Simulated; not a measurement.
# SrHfO3 (model cell, started as cubic perovskite with Hf in the octahedra): a soft mode frozen in, part 3 of 3

Which phase does SrHfO3 (model cell, started as cubic perovskite with Hf in the octahedra) fall into along its unstable mode, and how much energy does it gain?

DFT PBEsol, scalar-relativistic, plane waves, PAW; PAW set soft_1.

So far. Step 5 (Energy along the mode, all amplitudes (two of the runs …): The lowest of the steps tried is at 0.32 Å, 34.3 meV/atom below the parent; the bottom of the well need not coincide with a step. Step 7 (The new phase in its own primitive cell): The largest force component left is 0.041 meV/Å and the pressure is -0.006 GPa, within the tolerances set. The cell now holds 13.54 Å³/atom. The relaxed cell has a = 5.780, c = 14.042 Å (conventional setting).

The structure was built from a prototype and need not be the compound's stable phase.

### 8. Modes of the new phase, k-mesh 6×6×6

A relaxed structure may still be a saddle point, so its zone-centre modes are computed. The response to a homogeneous field gives the Born charges and the dielectric tensor.

Input file input.yaml:

```yaml
crystal:
  lattice:
    - [2.8897835518, 1.6684173115, 4.6806949058]
    - [-2.8897835518, 1.6684173115, 4.6806949058]
    - [0.0, -3.336834623, 4.6806949058]
  atoms:
    - { symbol: Sr, position: [0.75, 0.75, 0.75] }
    - { symbol: Sr, position: [0.25, 0.25, 0.25] }
    - { symbol: Hf, position: [0.5, 0.5, 0.5] }
    - { symbol: Hf, position: [0.0, 0.0, 0.0] }
    - { symbol: O, position: [0.18355508, 0.75, 0.31644492] }
    - { symbol: O, position: [0.81644492, 0.25, 0.68355508] }
    - { symbol: O, position: [0.31644492, 0.18355508, 0.75] }
    - { symbol: O, position: [0.68355508, 0.81644492, 0.25] }
    - { symbol: O, position: [0.25, 0.68355508, 0.81644492] }
    - { symbol: O, position: [0.75, 0.31644492, 0.18355508] }
kpoints:
  mp_grid: { grid: [6, 6, 6] }
hamiltonian:
  xc: pbesol
  pseudopotentials: { kind: paw, paw: { folder: soft_1 }, xc_functional: pbe }
scf:
  occupations: { method: fixed }
output:
  eigenvalues: true
phonons:
  method: dfpt
  dielectric: true
  rigid_motions: translations
```

Command:

```sh
> dft run input.yaml --threads 4 --pin off --max-ram 16384MiB --backend cpu --events-out ev --progress --plain --runs-dir out
```

Numbers of over 12 decimals in the logs are rounded to 6 here.

What it wrote:

```text
[...]
Crystal: 10 atoms, lattice volume = 135.404 Å³
Basis set: ecut = 420 eV, 2685 PW (Γ), exchange–correlation on 80×80×80 points (8 copies of the dense FFT grid, shifted against one another)
Bands: 65, of which v1, the nominal top of the filled ones, is band 54 counted from 1 (53 counted from 0)
Symmetry: 12 space group operations
k-points: 112 of 216 (irreducible under 1 space group operation, time reversal used)
[...]
SCF iter   1: F=—  HF=-41568.322517 eV  |F-HF|=—  |Δ(HF+E_count)|=         —  Δρ=9.16e-2  dr2=9.04e0  ethr=3.10e-3  ⟨swp⟩=5.2  Hψ=25076  notcnv=0  defer=811
[...]
SCF iter  12: F=-41565.963764 eV  HF=-41565.963764 eV  |F-HF|=4.37e-11  |Δ(HF+E_count)|=  1.46e-11  Δρ=1.58e-7  dr2=2.45e-11  ethr=1.00e-12  ⟨swp⟩=19.1  Hψ=57283  notcnv=0
SCF 1 converged in 12 iterations: F = -41565.963764 eV  dr2 = 2.45e-11
[...]
NSCF: frozen V_eff on 6 k-points
DFPT response loops at Γ: preconditioner auto → none (the input reference at scf.mixing.eps_inf says where Resta's filter doesn't serve); β = 0.50; Broyden in place of MSR1
SCF converged after 12 iterations
Free energy (F): -41565.963764 eV
[...]
Internal energy: -41565.963764 eV  (E = F + TS)
E sigma→0 (E₀):  -41565.963764 eV
Fermi energy:    10.349027 eV
[...]
--- Band table (eV; the first three rows and the last of 112) ---
  k-point 0: bands = [... 50 lower, 10.0585, 10.1749, 10.1749, 10.3490, 14.4175, 14.5330, 14.5330, 15.6233, ... 7 higher]
  k-point 1: bands = [... 50 lower, 9.9971, 10.1198, 10.1492, 10.2161, 14.7097, 14.8167, 14.8193, 16.0392, ... 7 higher]
  k-point 2: bands = [... 50 lower, 9.7862, 10.0075, 10.0835, 10.1156, 15.3461, 15.4719, 15.5493, 16.7135, ... 7 higher]
  k-point 111: bands = [... 50 lower, 9.6672, 9.6672, 9.7534, 9.7534, 16.2359, 16.2359, 16.2516, 16.2516, ... 7 higher]
--- Phonons (Γ-DFPT): 6 representative perturbations + reference, on 112 of 216 k-points (Σ response iterations 25) ---
  k mesh reduced under 1 symmetry operation, with k and −k counted as one. Each operation leaves every solved perturbation unchanged. A smaller set is not considered because the run solves the response to a homogeneous field
  ASR residual: 1.151e-4 → 0.000e0 eV/Å²; symmetrization residual: 4.248e-5 eV/Å²
  ASR residual per site (eV/Å²): 7.27e-5 7.27e-5 4.69e-5 4.69e-5 1.15e-4 1.15e-4 1.15e-4 1.15e-4 1.15e-4 1.15e-4
  Γ frequencies (cm⁻¹): -41.63 -41.63 0.00 0.00 0.00 39.22 84.65 120.60 120.60 163.79 163.79 173.18 173.18 189.22 208.13 208.13 214.14 255.45 266.79 266.79 308.91 361.20 405.91 405.91 516.40 542.23 542.23 593.34 593.34 811.17
  ε∞ (high-frequency dielectric tensor):
        4.516026    -0.000000     0.000000
       -0.000000     4.516026     0.000000
       -0.000000     0.000000     4.386129
  softest optical mode at Γ: -41.63 cm⁻¹; the repairs (sum rule, projections) moved no ω² at Γ by more than (4.88 cm⁻¹)²
  Born effective charges Z* (e; rows j = field, columns β = displacement):
    site 0:
         2.57896   -0.00000   -0.00000
        -0.00000    2.57896    0.00000
         0.00000    0.00000    2.40380
    site 1:
         2.57896   -0.00000   -0.00000
        -0.00000    2.57896    0.00000
         0.00000    0.00000    2.40380
    site 2:
         5.78597    0.37905   -0.00000
        -0.37905    5.78597    0.00000
         0.00000   -0.00000    5.55091
    site 3:
         5.78597   -0.37905    0.00000
         0.37905    5.78597    0.00000
         0.00000   -0.00000    5.55091
    site 4:
        -3.19022    0.69612   -1.07039
         0.69612   -2.38641    0.61799
        -1.11994    0.64660   -2.65157
    site 5:
        -3.19022    0.69612   -1.07039
         0.69612   -2.38641    0.61799
        -1.11994    0.64660   -2.65157
    site 6:
        -1.98450   -0.00000    0.00000
        -0.00000   -3.59212   -1.23598
         0.00000   -1.29320   -2.65157
    site 7:
        -1.98450   -0.00000    0.00000
        -0.00000   -3.59212   -1.23598
         0.00000   -1.29320   -2.65157
    site 8:
        -3.19022   -0.69612    1.07039
        -0.69612   -2.38641    0.61799
         1.11994    0.64660   -2.65157
    site 9:
        -3.19022   -0.69612    1.07039
        -0.69612   -2.38641    0.61799
         1.11994    0.64660   -2.65157
  Z* charge neutrality: 5.928e-5 e pre-enforcement
  k-mesh period / interband length: 34.5 Å / 1.58 Å = 21.79 at k = (0.0000, 0.0000, 0.0000), direct gap 4.068 eV — 14 or more, which is no proof of convergence
  optical modes at Γ without the LO–TO term, one row a degenerate level:
      ω (cm⁻¹)  modes    IR ((D/Å)²/amu)
        -41.63      2             0.0000
         39.22      1            20.8089
         84.65      1             0.0000
        120.60      2            13.5881
        163.79      2             0.0000
        173.18      2            29.0764
        189.22      1            27.8545
[...]
optical modes at Γ + LO–TO along q̂ = [1.0000, 0.0000, 0.0000]:
      ω (cm⁻¹)  modes    IR ((D/Å)²/amu)
[...]
optical modes at Γ + LO–TO along q̂ = [0.0000, 1.0000, 0.0000]:
      ω (cm⁻¹)  modes    IR ((D/Å)²/amu)
[...]
optical modes at Γ + LO–TO along q̂ = [0.0000, 0.0000, 1.0000]:
      ω (cm⁻¹)  modes    IR ((D/Å)²/amu)
[...]
208.13      2             8.4040
        214.14      1             0.0000
        255.45      1             0.0000
        266.79      2            70.3734
        308.91      1             0.0000
        340.74      1            10.2486
        361.20      1             0.0000
        405.91      2             0.0000
        542.23      2            61.8785
        593.34      2             0.0000
        695.73      1            75.6652
        811.17      1             0.0000
```

The job ended after 7.8 min (4 threads of Arm Neoverse V1, shared host; peak memory 3.8 GiB).

Numbers from this step:

```
sum-rule residual before enforcement                    : 1.15e-4 eV/Å²
miss of the charge sum rule                             : 5.93e-5 e
point group                                             : -3m
highest optical mode at the zone centre (no LO-TO term) : 811.2 cm⁻¹
lowest optical zone-centre mode                         : -41.63 cm⁻¹
mean high-frequency dielectric constant                 : 4.473
largest Born charge (third of the trace)                : 5.708 e
top of the zone-centre spectrum with the field          : 811.2 cm⁻¹
```

Without the LO-TO term. Patterns of degenerate modes are one choice out of their space. The modes at Γ (shares of kinetic energy by element, %) (negative means imaginary):

| mode | frequency (cm⁻¹) | symmetry | Sr % | Hf % | O % |
| --- | --- | --- | --- | --- | --- |
| 1 | -41.6 | Eg | 18 | 0 | 82 |
| 2 | -41.6 | Eg | 18 | 0 | 82 |
| 3 | 0.0 | acoustic | 28 | 57 | 15 |
| 4 | 0.0 | acoustic | 28 | 57 | 15 |
| 5 | 0.0 | acoustic | 28 | 57 | 15 |
| 6 | 39.2 | A2u | 58 | 5 | 37 |
| 7 | 84.7 | A2g | 97 | 0 | 3 |
| 8 | 120.6 | Eu | 47 | 10 | 43 |
| 9 | 120.6 | Eu | 47 | 10 | 43 |
| 10 | 163.8 | Eg | 82 | 0 | 18 |
| 11 | 163.8 | Eg | 82 | 0 | 18 |
| 12 | 173.2 | Eu | 13 | 42 | 45 |
| 13 | 173.2 | Eu | 13 | 42 | 45 |
| 14 | 189.2 | A2u | 14 | 37 | 49 |
| 15 | 208.1 | Eu | 11 | 58 | 31 |
| 16 | 208.1 | Eu | 11 | 58 | 31 |
| 17 | 214.1 | A1u | 0 | 97 | 3 |
| 18 | 255.4 | A1g | 0 | 0 | 100 |
| 19 | 266.8 | Eu | 1 | 32 | 66 |
| 20 | 266.8 | Eu | 1 | 32 | 66 |
| 21 | 308.9 | A1u | 0 | 3 | 97 |
| 22 | 361.2 | A2g | 3 | 0 | 97 |
| 23 | 405.9 | Eg | 0 | 0 | 100 |
| 24 | 405.9 | Eg | 0 | 0 | 100 |
| 25 | 516.4 | A2u | 0 | 1 | 99 |
| 26 | 542.2 | Eu | 0 | 1 | 99 |
| 27 | 542.2 | Eu | 0 | 1 | 99 |
| 28 | 593.3 | Eg | 0 | 0 | 100 |
| 29 | 593.3 | Eg | 0 | 0 | 100 |
| 30 | 811.2 | A2g | 0 | 0 | 100 |

Displacements in mode 1 (-41.6 cm⁻¹), the largest set to 1:
```
Sr1  0.07 -0.33  0.00
Sr2 -0.07  0.33  0.00
Hf3  0.00  0.00  0.00
Hf4  0.00  0.00  0.00
O5   0.23 -0.58 -0.70
O6  -0.23  0.58  0.70
O7   0.12 -0.71  1.00
O8  -0.12  0.71 -1.00
O9  -0.07  0.55  0.30
O10  0.07 -0.55 -0.30
```

Displacements in mode 15 (208.1 cm⁻¹), the largest set to 1:
```
Sr1  0.40  0.00  0.00
Sr2  0.40  0.00  0.00
Hf3 -0.10  0.63  0.00
Hf4 -0.11 -0.63  0.00
O5  -0.02 -0.56 -0.64
O6  -0.02 -0.56 -0.64
O7  -1.00  0.00  0.00
O8  -1.00  0.00  0.00
O9  -0.03  0.57  0.63
O10 -0.03  0.57  0.63
```

Optical modes at the zone centre, without and with the macroscopic field of the longitudinal modes; each column is sorted by frequency, so a row need not hold one and the same mode. Modes with and without the field, by row:

| rank among optical modes | no field (cm⁻¹) | q along (1, 0, 0) (cm⁻¹) | q along (0, 0, 1) (cm⁻¹) |
| --- | --- | --- | --- |
| 1 | -41.6 | -41.6 | -41.6 |
| 2 | -41.6 | -41.6 | -41.6 |
| 3 | 39.2 | 39.2 | 84.7 |
| 4 | 84.7 | 84.7 | 117.6 |
| 5 | 120.6 | 120.6 | 120.6 |
| 6 | 120.6 | 131.9 | 120.6 |
| 7 | 163.8 | 163.8 | 163.8 |
| 8 | 163.8 | 163.8 | 163.8 |
| 9 | 173.2 | 173.2 | 173.2 |
| 10 | 173.2 | 189.2 | 173.2 |
| 11 | 189.2 | 194 | 208.1 |
| 12 | 208.1 | 208.1 | 208.1 |
| 13 | 208.1 | 214.1 | 214.1 |
| 14 | 214.1 | 218.9 | 255.4 |
| 15 | 255.4 | 255.4 | 266.8 |
| 16 | 266.8 | 266.8 | 266.8 |
| 17 | 266.8 | 308.9 | 308.9 |
| 18 | 308.9 | 361.2 | 340.7 |
| 19 | 361.2 | 405.9 | 361.2 |
| 20 | 405.9 | 405.9 | 405.9 |
| 21 | 405.9 | 412.4 | 405.9 |
| 22 | 516.4 | 516.4 | 542.2 |
| 23 | 542.2 | 542.2 | 542.2 |
| 24 | 542.2 | 593.3 | 593.3 |
| 25 | 593.3 | 593.3 | 593.3 |
| 26 | 593.3 | 706.9 | 695.7 |
| 27 | 811.2 | 811.2 | 811.2 |

Born charge (rows field, columns displacement) (e), principal values of the symmetric part by kind of site:

| atom | atoms with these values | low | middle | high | mean |
| --- | --- | --- | --- | --- | --- |
| Sr1 | 2 | 2.40 | 2.58 | 2.58 | 2.52 |
| Hf3 | 2 | 5.55 | 5.79 | 5.79 | 5.71 |
| O5 | 6 | -4.47 | -1.98 | -1.77 | -2.74 |

In full for Sr1:

```
2.58 0.00 0.00
0.00 2.58 0.00
0.00 0.00 2.40
```

High-frequency dielectric tensor:

```
4.52 0.00 0.00
0.00 4.52 0.00
0.00 0.00 4.39
```

Transverse modes; imaginary modes are left out. Lines of the infrared spectrum (strongest = 100):

| position (cm⁻¹) | label | relative intensity |
| --- | --- | --- |
| 39 | A2u | 30 |
| 85 | A2g | 0.0 |
| 121 | Eu | 19 |
| 164 | Eg | 0.0 |
| 173 | Eu | 41 |
| 189 | A2u | 40 |
| 208 | Eu | 12 |
| 214 | A1u | 0.0 |
| 255 | A1g | 0.0 |
| 267 | Eu | 100 |
| 309 | A1u | 0.0 |
| 361 | A2g | 0.0 |
| 406 | Eg | 0.0 |
| 516 | A2u | 53 |
| 542 | Eu | 88 |
| 593 | Eg | 0.0 |
| 811 | A2g | 0.0 |

Before it was imposed, the acoustic sum rule was missed by 1.2e-4 eV/Å² and the charge sum rule by 5.9e-5 e. Small misses are needed for a sound result but don't prove that mesh and cutoff are converged. The lowest optical mode is imaginary, 41.6i cm⁻¹, so the energy falls along it.

### 9. Summary of results

```json
{"unstable mode of the parent": "q = (-0.5, -0.5, -0.5), 176i cm⁻¹", "depth at the lowest point sampled": "34.3 meV/atom", "largest atomic shift at that point": "0.32 Å", "space group reached (within 0.01 Å)": "R-3c", "energy gained over the parent (first relaxation, on the mesh of the frozen mode)": "40.3 meV/atom", "volume per atom, phase reached": "13.5 Å³", "gap on the k-mesh, phase reached": "4.07 eV", "lowest optical zone-centre mode, phase reached": "-41.6 cm⁻¹", "highest optical mode at the zone centre (no LO-TO term), phase reached": "811 cm⁻¹"}
```

**Reading.** Along this mode the structure falls into R-3c, 40.3 meV/atom below the parent. At the parent's cell the well is 34.32 meV/atom deep on the steps tried, with its lowest point at a shift of 0.32 Å. Relaxing atoms and cell changes the gain by +5.94 meV/atom against the lowest step (energies at zero smearing). The new phase still has an imaginary mode at the zone centre of its cell, so it is a saddle point on the way to a lower structure. Of the 4 patterns followed to their end from this parent, this one ends 2.22 meV/atom above the lowest, Imma. Each path keeps the symmetry of its pattern, so a lower phase may lie along a pattern not tried. Spin-orbit coupling is left out, which can matter for the heavy elements here. The PAW files were made for PBE and serve the other functionals too. The starting cell was built on a prototype and not taken from a measurement, so the phase need not exist.

[Logs are printed without paths, hosts, clocks, repeated set-up lines and the standing remarks that a program may print on its own settings, such as how far it seeks lower states.]

[Hosts, paths, dates, database ids (printed as entryN), source tags and the programs' standing remarks are cut or masked in the printed files.]
